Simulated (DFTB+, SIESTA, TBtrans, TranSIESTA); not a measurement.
# Green-function transport: butadienedithiolate between two C chains, part 2 of 6

A study of how the conductance of butadienedithiolate between two C chains changes with the level of theory. The current runs along the third cell vector; the first and last atoms are layers of the leads.

SIESTA 5.4.2, TranSIESTA 5.4.2, TBtrans 5.4.2, DFTB+ 25.1 with libNEGF and DFTB+ 25.1; PBE, numerical atomic orbitals (DZP), PseudoDojo norm-conserving files converted to PSML; other levels are named step by step (the session's first sound run).

So far. Step 2 (One principal layer of the lead): SIESTA lists orbital radii in bohr. The longest on the lead's atoms, 5.44 bohr, is 2.88 Å, so two such orbitals overlap up to 5.75 Å; the nearest atoms of layers two apart are 8.96 Å apart. The projectors of the pseudopotentials let the Hamiltonian reach a little farther than the overlap.

## (3) The junction at zero bias, case PBE, DZP

This step: PBE, numerical atomic orbitals (DZP), PseudoDojo norm-conserving files converted to PSML; open system by non-equilibrium Green functions (TranSIESTA 5.4.2).

Now the junction itself. A periodic cycle gives a start, then the density is found from Green functions with open boundaries, summed on a complex contour that starts below the deepest valence shell.

DEV.fdf

```
SystemLabel DEV
NumberOfAtoms 26
NumberOfSpecies 3
%block ChemicalSpeciesLabel
  1 6 C
  2 16 S
  3 1 H
%endblock ChemicalSpeciesLabel
LatticeConstant 1.0 Ang
%block LatticeVectors
  10.735780 0.000000 0.000000
  0.000000 9.000000 0.000000
  0.000000 0.000000 28.089054
%endblock LatticeVectors
AtomicCoordinatesFormat Ang
%block AtomicCoordinatesAndAtomicSpecies
  5.367890 4.500000 0.640000 1
  5.367890 4.500000 1.920000 1
  5.367890 4.500000 3.200000 1
  5.367890 4.500000 4.480000 1
  5.367890 4.500000 5.760000 1
  5.367890 4.500000 7.040000 1
  5.367890 4.500000 8.320000 1
  5.367890 4.500000 9.600000 1
  4.181592 4.499996 10.886544 2
  4.214478 4.499996 12.615867 1
  6.316402 4.499999 12.811223 3
  3.250003 4.499993 13.115964 3
  5.354812 4.499998 13.320422 1
  5.380971 4.499998 14.768632 1
  7.485780 4.499994 14.973092 3
  4.419381 4.500001 15.277831 3
  6.521305 4.499996 15.473188 1
  6.554191 4.499996 17.202511 2
  5.367890 4.500000 18.489054 1
  5.367890 4.500000 19.769054 1
  5.367890 4.500000 21.049054 1
  5.367890 4.500000 22.329054 1
  5.367890 4.500000 23.609054 1
  5.367890 4.500000 24.889054 1
  5.367890 4.500000 26.169054 1
  5.367890 4.500000 27.449054 1
%endblock AtomicCoordinatesAndAtomicSpecies
XC.Functional GGA
XC.Authors PBE
PAO.BasisSize DZP
PAO.EnergyShift 0.01 Ry
PAO.SplitNorm 0.15
Mesh.Cutoff 250 Ry
ElectronicTemperature 300 K
Spin non-polarized
MaxSCFIterations 200
SCF.MustConverge true
SCF.DM.Tolerance 0.002
SCF.H.Tolerance 0.03 eV
TS.SCF.DM.Tolerance 0.0001
TS.SCF.H.Tolerance 2.205e-04 Ry
SCF.Mixer.Method Pulay
SCF.Mixer.Weight 0.1
SCF.Mixer.History 10
WriteMullikenPop 1
%block kgrid.MonkhorstPack
  1 0 0 0.0
  0 1 0 0.0
  0 0 6 0.0
%endblock kgrid.MonkhorstPack
%block TS.Elecs
  Left
  Right
%endblock TS.Elecs
%block TS.Elec.Left
  HS ELEC.TSHS
  chemical-potential Left
  semi-inf-direction -A3
  electrode-position 1
  bulk true
  Eta 0.0001 eV
  Out-of-core true
  tbt.Out-of-core false
%endblock TS.Elec.Left
%block TS.Elec.Right
  HS ELEC.TSHS
  chemical-potential Right
  semi-inf-direction +A3
  electrode-position end -1
  bulk true
  Eta 0.0001 eV
  Out-of-core true
  tbt.Out-of-core false
%endblock TS.Elec.Right
%block TS.ChemPots
  Left
  Right
%endblock TS.ChemPots
%block TS.ChemPot.Left
  mu V/2
  contour.eq
    begin
      C-Left
      T-Left
    end
%endblock TS.ChemPot.Left
%block TS.Contour.C-Left
  part circle
  from -40.0 eV + V/2 to -10 kT + V/2
  points 25
  method g-legendre
%endblock TS.Contour.C-Left
%block TS.Contour.T-Left
  part tail
  from prev to inf
  points 10
  method g-fermi
%endblock TS.Contour.T-Left
%block TS.ChemPot.Right
  mu -V/2
  contour.eq
    begin
      C-Right
      T-Right
    end
%endblock TS.ChemPot.Right
%block TS.Contour.C-Right
  part circle
  from -40.0 eV - V/2 to -10 kT - V/2
  points 25
  method g-legendre
%endblock TS.Contour.C-Right
%block TS.Contour.T-Right
  part tail
  from prev to inf
  points 10
  method g-fermi
%endblock TS.Contour.T-Right
TS.Elecs.Neglect.Principal true
TS.Contours.Eq.Pole 2.5 eV
%block TS.Contours.nEq
  neq
%endblock TS.Contours.nEq
%block TS.Contour.nEq.neq
  part line
  from -|V|/2 - 5 kT to |V|/2 + 5 kT
  delta 0.02 eV
  method mid-rule
%endblock TS.Contour.nEq.neq
Diag.ParallelOverK true
SaveElectrostaticPotential true
DM.UseSaveDM true
SolutionMethod transiesta
TS.Voltage 0 eV
TS.SCF.dQ.Converge false
TS.Contours.nEq.Eta 0.005 eV
```

On the command line:

```sh
$ OMP_NUM_THREADS=1 siesta DEV.fdf > dzp.scf0.out
```

Log:

```text
[set-up: chosen lines alone; mixer, timer, moment and ruler lines and repeats of a warning are left out throughout]
                           *  WELCOME TO SIESTA  *
reinit: Reading from file DEV.fdf
reinit: System Label: DEV
# WARNING: This information might be incomplete!
siesta: System type = chain
initatomlists: Number of atoms, orbitals, and projectors:     26   306   216
redata: Spin configuration                          = none
redata: Mesh Cutoff                                 =   250.0000 Ry
redata: Max. number of SCF Iter                     =      200
Total number of electrons:    96.000000
siesta: k-grid: Number of k-points = 4
ts: Voltage                                         =    0.0000 Volts
ts: Electronic temperature                          =  300.000000 K
ts: Solution method                                 =    BTD
ts:           >> Electrodes <<
ts: >> Left
ts:   Semi-infinite direction for electrode         = negative wrt. E3
ts:   Chemical shift                                =    0.000000 eV
ts:   Electronic temperature                        =  300.000000 K
ts:   Bulk H, S in electrode region                 =    T
ts: >> Right
ts:   Semi-infinite direction for electrode         = positive wrt. E3
ts:   Chemical shift                                =    0.000000 eV
ts:   Electronic temperature                        =  300.000000 K
ts:   Bulk H, S in electrode region                 =    T
ts:            >> Residual contour <<
ts:    Number of poles                              =   16
ts:          >> Equilibrium contour <<
 Left principal cell is perfect!
 Right principal cell is perfect!
Attempting to read DM, EDM from TSDE file... Failed...
Attempting to read DM from file... Failed...
transiesta: Initialization run using siesta
InitMesh: MESH = 108 x 90 x 270 = 2624400
InitMesh: Mesh cutoff (required, used) =   250.000   255.361 Ry
[...]
iscf     Eharris(eV)        E_KS(eV)     FreeEng(eV)     dDmax    Ef(eV) dHmax(eV)
   scf:    1    -3880.513713    -3892.324018    -3892.348017  1.932485 -5.594129 16.825809
   scf:    2    -3909.982573    -3906.534303    -3906.534513  0.294621 -5.865762  6.944485
   scf:    3    -3909.109446    -3907.916482    -3907.916677  0.022497 -5.681061  4.856351
   scf:    4    -3910.804696    -3909.825362    -3909.825532  0.065790 -5.148876  1.717059
   scf:    5    -3910.190574    -3910.063264    -3910.063539  0.040452 -4.839033  1.281667
   scf:    6    -3910.199766    -3910.164396    -3910.164878  0.018384 -4.643166  0.381033
   scf:    7    -3910.180358    -3910.178298    -3910.178789  0.005886 -4.623245  0.218191
   scf:    8    -3910.177168    -3910.180480    -3910.181050  0.005771 -4.617771  0.200130
   scf:    9    -3910.182805    -3910.181839    -3910.182407  0.001062 -4.618965  0.102378
   scf:   10    -3910.182777    -3910.182425    -3910.182999  0.001110 -4.625326  0.027265
SCF Convergence by DM+H criterion
max |DM_out - DM_in|         :     0.0011096324
max |H_out - H_in|      (eV) :     0.0272645414
SCF cycle converged after 10 iterations
[...]
*  WELCOME TO TRANSIESTA  *
[...]
transiesta: Charge distribution, target =     96.00000
Total charge                  [Q]  :     96.00000
Device                        [D]  :     46.26322
Left                          [E1] :    22.48263
Left                 / device [C1] :     1.58936
Right                         [E2] :    22.48263
Right                / device [C2] :     1.58936
Other                         [O]  :      1.59280
Excess charge                [dQ]  :  2.84217E-14
ts-q:         D        E1        C1        E2        C2         dQ
ts-q:    47.035    22.483     1.584    22.483     1.584  0.761E+00
[...]
iscf     Eharris(eV)        E_KS(eV)     FreeEng(eV)     dDmax    Ef(eV) dHmax(eV)
ts-scf:    1    -5159.463305    -5151.044569    -5151.044569  0.403894 -4.625326  4.539456
ts-q:    45.847    22.483     0.865    22.483     0.865 -0.186E+01
ts-scf:    2    -5033.308834    -5101.755704    -5101.755704  1.047447 -4.625326 12.117564
ts-q:    46.582    22.483     1.611    22.483     1.611  0.362E+00
ts-scf:    3    -5181.113603    -5147.020692    -5147.020692  1.045207 -4.625326  2.289037
ts-q:    46.397    22.483     1.597    22.483     1.597  0.149E+00
ts-scf:    4    -5140.437227    -5143.811044    -5143.811044  0.113576 -4.625326  0.850288
ts-q:    46.277    22.483     1.576    22.483     1.576 -0.136E-01
ts-scf:    5    -5138.074593    -5141.007240    -5141.007240  0.071840 -4.625326  0.310647
ts-q:    46.371    22.483     1.599    22.483     1.599  0.128E+00
ts-scf:    6    -5145.487439    -5143.255420    -5143.255420  0.043925 -4.625326  0.622010
ts-q:    46.345    22.483     1.595    22.483     1.595  0.925E-01
ts-scf:    7    -5142.118657    -5142.692955    -5142.692955  0.013243 -4.625326  0.388410
ts-q:    46.313    22.483     1.587    22.483     1.587  0.448E-01
ts-scf:    8    -5141.106969    -5141.909518    -5141.909518  0.016114 -4.625326  0.078171
ts-q:    46.295    22.483     1.582    22.483     1.582  0.174E-01
ts-scf:    9    -5140.993051    -5141.456347    -5141.456347  0.009115 -4.625326  0.112737
ts-q:    46.299    22.483     1.585    22.483     1.585  0.267E-01
ts-scf:   10    -5141.810135    -5141.631978    -5141.631978  0.003427 -4.625326  0.049482
ts-q:    46.312    22.483     1.587    22.483     1.587  0.433E-01
ts-scf:   11    -5142.156131    -5141.892044    -5141.892044  0.005560 -4.625326  0.064358
ts-q:    46.310    22.483     1.586    22.483     1.586  0.403E-01
ts-scf:   12    -5141.795606    -5141.844258    -5141.844258  0.001016 -4.625326  0.045145
ts-q:    46.307    22.483     1.585    22.483     1.585  0.360E-01
ts-scf:   13    -5141.705016    -5141.775289    -5141.775289  0.001488 -4.625326  0.016454
ts-q:    46.305    22.483     1.585    22.483     1.585  0.332E-01
ts-scf:   14    -5141.684916    -5141.730518    -5141.730518  0.000958 -4.625326  0.001985
ts-q:    46.305    22.483     1.585    22.483     1.585  0.335E-01
ts-scf:   15    -5141.741041    -5141.735734    -5141.735734  0.000103 -4.625326  0.000128
ts-q:    46.305    22.483     1.585    22.483     1.585  0.335E-01
ts-scf:   16    -5141.734469    -5141.735106    -5141.735106  0.000025 -4.625326  0.000118
SCF Convergence by DM+H criterion
max |DM_out - DM_in|         :     0.0000252076
max |H_out - H_in|      (eV) :     0.0001180582
     Q(TS) - Q(dev)          :     0.0335114178
SCF cycle converged after 16 iterations
[...]
siesta: E_KS(eV) =            -3910.8929
[...]
Max    3.273715    constrained
[...]
Max    3.273715    constrained
[...]
transiesta: Charge distribution, target =     96.00000
Total charge                  [Q]  :     96.03351
Device                        [D]  :     46.30508
Left                          [E1] :    22.48263
Left                 / device [C1] :     1.58518
Right                         [E2] :    22.48263
Right                / device [C2] :     1.58518
Other                         [O]  :      1.59280
Excess charge                [dQ]  :  3.35114E-02
[...]
siesta: Final energy (eV):
siesta:  Band Struct. =   -1240.425050
siesta:       Kinetic =    2463.972779
siesta:       Hartree =    5448.748015
siesta:         Edftu =       0.000000
siesta:       Eso     =       0.000000
siesta:    Ext. field =       0.000000
siesta:         Exch. =   -1242.574736
siesta:         Corr. =    -113.917036
siesta:     Bulk bias =       0.000000
siesta:   Exch.-corr. =   -1356.491772
siesta:  Ion-electron =  -13140.559998
siesta:       Ion-ion =    2673.438105
siesta:       Ekinion =       0.000000
siesta: D3 dispersion =       0.000000
siesta:         Total =   -3910.892871
ts:         E-dN  =       0.000000
ts:     Band Stru =    -645.566152
ts:       Kinetic =    1171.310557
ts:      Ion-elec =  -13078.740011
ts:         Total =   -5141.735106
siesta:         Fermi =      -4.625326
siesta: Atomic forces (eV/Ang):
siesta:      1    0.000430    0.000000    1.882111
siesta:      2    0.002518    0.000000   -1.947706
siesta:      3   -0.004242   -0.000000    2.031685
siesta:      4   -0.013826   -0.000000   -2.249442
siesta:      5    0.042985    0.000000    2.122560
siesta:      6    0.178921    0.000001   -2.036463
siesta:      7   -0.224398   -0.000001    2.649013
siesta:      8   -0.365580   -0.000001    3.273703
siesta:      9   -2.306073   -0.000006   -3.154124
siesta:     10    1.803252    0.000006   -1.375249
siesta:     11    0.721297    0.000001   -0.490572
siesta:     12   -1.057380    0.000000   -0.273910
siesta:     13    1.080696    0.000000    2.308392
siesta:     14   -1.080666    0.000005   -2.308368
siesta:     15    1.057394   -0.000002    0.273899
siesta:     16   -0.721298   -0.000002    0.490571
siesta:     17   -1.803286    0.000007    1.375242
siesta:     18    2.306044   -0.000005    3.154128
siesta:     19    0.365597   -0.000001   -3.273715
siesta:     20    0.224402   -0.000001   -2.649012
siesta:     21   -0.178921    0.000001    2.036465
siesta:     22   -0.042985    0.000000   -2.122562
siesta:     23    0.013827   -0.000000    2.249442
siesta:     24    0.004242   -0.000000   -2.031685
siesta:     25   -0.002518    0.000000    1.947706
siesta:     26   -0.000430    0.000000   -1.882111
siesta: ----------------------------------------
siesta:    Tot   -0.000000    0.000001   -0.000000
[...]
WARNING: BASIS_ENTHALPY and BASIS_HARRIS_ENTHALPY files are deprecated. They will be removed in future releases.
[...]
Mulliken Atomic Populations:
Atom #   charge [q] valence [e]  Species
     1    -0.003931    4.003931  C
     2    -0.005371    4.005371  C
     3    -0.006181    4.006181  C
     4    -0.009437    4.009437  C
     5    -0.022191    4.022191  C
     6    -0.024512    4.024512  C
     7    -0.010245    4.010245  C
     8    -0.111134    4.111134  C
     9     0.167657    5.832343  S
    10     0.215751    3.784249  C
    11    -0.217639    1.217639  H
    12    -0.202114    1.202114  H
    13     0.212590    3.787410  C
    14     0.212591    3.787409  C
    15    -0.202114    1.202114  H
    16    -0.217639    1.217639  H
    17     0.215751    3.784249  C
    18     0.167657    5.832343  S
    19    -0.111134    4.111134  C
    20    -0.010245    4.010245  C
    21    -0.024512    4.024512  C
    22    -0.022190    4.022190  C
    23    -0.009437    4.009437  C
    24    -0.006181    4.006181  C
    25    -0.005371    4.005371  C
    26    -0.003931    4.003931  C
--------------------
 Total    -0.033511
[...]
dhscf: Vacuum level (max, mean) =   -0.043959   -0.346222 eV
[...]
InitMesh               1       0.024       0.024     0.03
[...]
Job completed
Job completed
```

Wall time 69 s (1 MPI rank of Intel Xeon 6975P-C (Granite Rapids), shared host); peak memory 0.55 GiB.

Numbers from this step:

```
orbitals                         : 306
excess charge of the open region : 0.0335 e
```

The open region is not held to a fixed charge; it ends 0.034 electron over neutrality, which can shift levels. The largest force on an atom between the electrode layers and over 3 Å from them is 3.9 eV/Å, so this geometry lies far from its minimum at this level.

(Part 2 of 6 ends here.)

[Logs are printed without paths, hosts, clocks, repeated set-up lines and the standing remarks that a program may print on its own settings, such as how far it seeks lower states.]

[Hosts, paths, dates, database ids (printed as entryN), source tags and the programs' standing remarks are cut or masked in the printed files.]

[The hand estimate by Mott's formula is printed only where it lies within 25 % of the full integral.]
